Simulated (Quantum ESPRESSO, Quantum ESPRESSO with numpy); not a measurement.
## AlGa3P4 (ordered alloy, x = 0.75, cubic ordering, run in its primitive cell, cell built by hand): Seebeck coefficient, 300 K against p-type doping, fitted and tested on a withheld row

The structure was built from a prototype and need not be the compound's stable phase.

System: AlGa3P4 (ordered alloy, x = 0.75, cubic ordering, run in its primitive cell, cell built by hand), 3 Ga, 1 Al and 4 P in the cell, space group P-43m. Cell as run: a = 5.440, b = 5.440, c = 5.440 Å, angles 90.0, 90.0, 90.0°, 8 atoms.

Method: DFT PBEsol, scalar-relativistic, plane waves, GBRV ultrasoft pseudopotentials (Quantum ESPRESSO 7.5). Settings shared by all rows: cutoff 45 Ry. The valence top is 3-fold degenerate, so holes have several branches whose masses depend on direction. Spin–orbit coupling, left out here, would split a branch off, which lowers the hole density of states and the p-type Seebeck coefficient. Semilocal functionals usually give gaps that are too small, and light masses that are too light along with them. Spin–orbit coupling is left out, which can shift and split bands of the heavier elements.

Mean of the diagonal.

The table, with one value held back:

```
p-type doping (cm⁻³)  Seebeck coefficient, 300 K (μV/K)
            1.000e17                              757.4
            1.000e18                                  ?
            3.000e18                              465.0
            1.000e19                              362.7
            3.000e19                              271.4
            1.000e20                              175.5
            3.000e20                              100.4
            1.000e21                               50.1
```

What Seebeck coefficient, 300 K should the row at p-type doping = 1.000e18 cm⁻³ hold? Fit a suitable law to the other rows.

**Law.** For a non-degenerate semiconductor the Seebeck coefficient moves by (k/e) ln 10 = 198 μV/K for each decade of carriers, a straight line in log10 n. Only rows with |S| over 200 μV/K (a picked bound, near the onset of degeneracy) and past any maximum of |S| are used. In symbols, S = c0 + c1 log10 n, with Seebeck coefficient, 300 K in μV/K.

**Fit.** Least squares on 4 rows: the means are 18.4885 for log10 n and 464.125 for the value; the sums about the means are Sxx = 3.45453 and Sxy = -678.937. So c1 = Sxy/Sxx = -196.535 and c0 = 464.125 − c1 × 18.4885 = 4097.77.

```
p-type doping (cm⁻³)  log10 n  computed     fit  computed − fit
            1.000e17       17     757.4  756.68            0.72
            3.000e18   18.477     465.0  466.39           -1.39
            1.000e19       19     362.7  363.61           -0.91
            3.000e19   19.477     271.4  269.86            1.54
```

The slope is -197 μV/K a decade, 99 % of the non-degenerate 198.

**Prediction.** At p-type doping = 1.000e18 cm⁻³, log10 n = 18, so the law predicts 560.14 μV/K. The computed value is 559.2 μV/K, 0.94 below the prediction (0.2 % of it). The row lies between fitted rows, so this is an interpolation. The miss is smaller than the rms residual of the fit, 1.19.

Measured cost of this study's runs, whether or not they are used above (Quantum ESPRESSO's pw.x, PBEsol, AlGa3P4, 8 atoms, cutoff 45 Ry), all on 4 MPI ranks of Intel Xeon 6975P-C (Granite Rapids), shared host:

| run | k-mesh | dense mesh | runs | wall time |
| --- | --- | --- | --- | --- |
| SCF | 4×4×4 | – | 2 | 16 to 21 s each |
| cell relaxation | 4×4×4 | – | 1 | 90 s |
| states at fixed density | 10×10×10 | 10×10×10 | 1 | 55 s |
| bands at fixed density | – | – | 4 | 23 s to 2.8 min each |

Each time is that of one step. Some steps read the files of earlier runs, which need not all be listed here.

[Launcher and loader lines and one remark on files are left out of these logs.]

[Logs are printed without paths, hosts, clocks, repeated set-up lines and the standing remarks that a program may print on its own settings, such as how far it seeks lower states.]

[Hosts, paths, dates, database ids (printed as entryN), source tags and the programs' standing remarks are cut or masked in the printed files.]
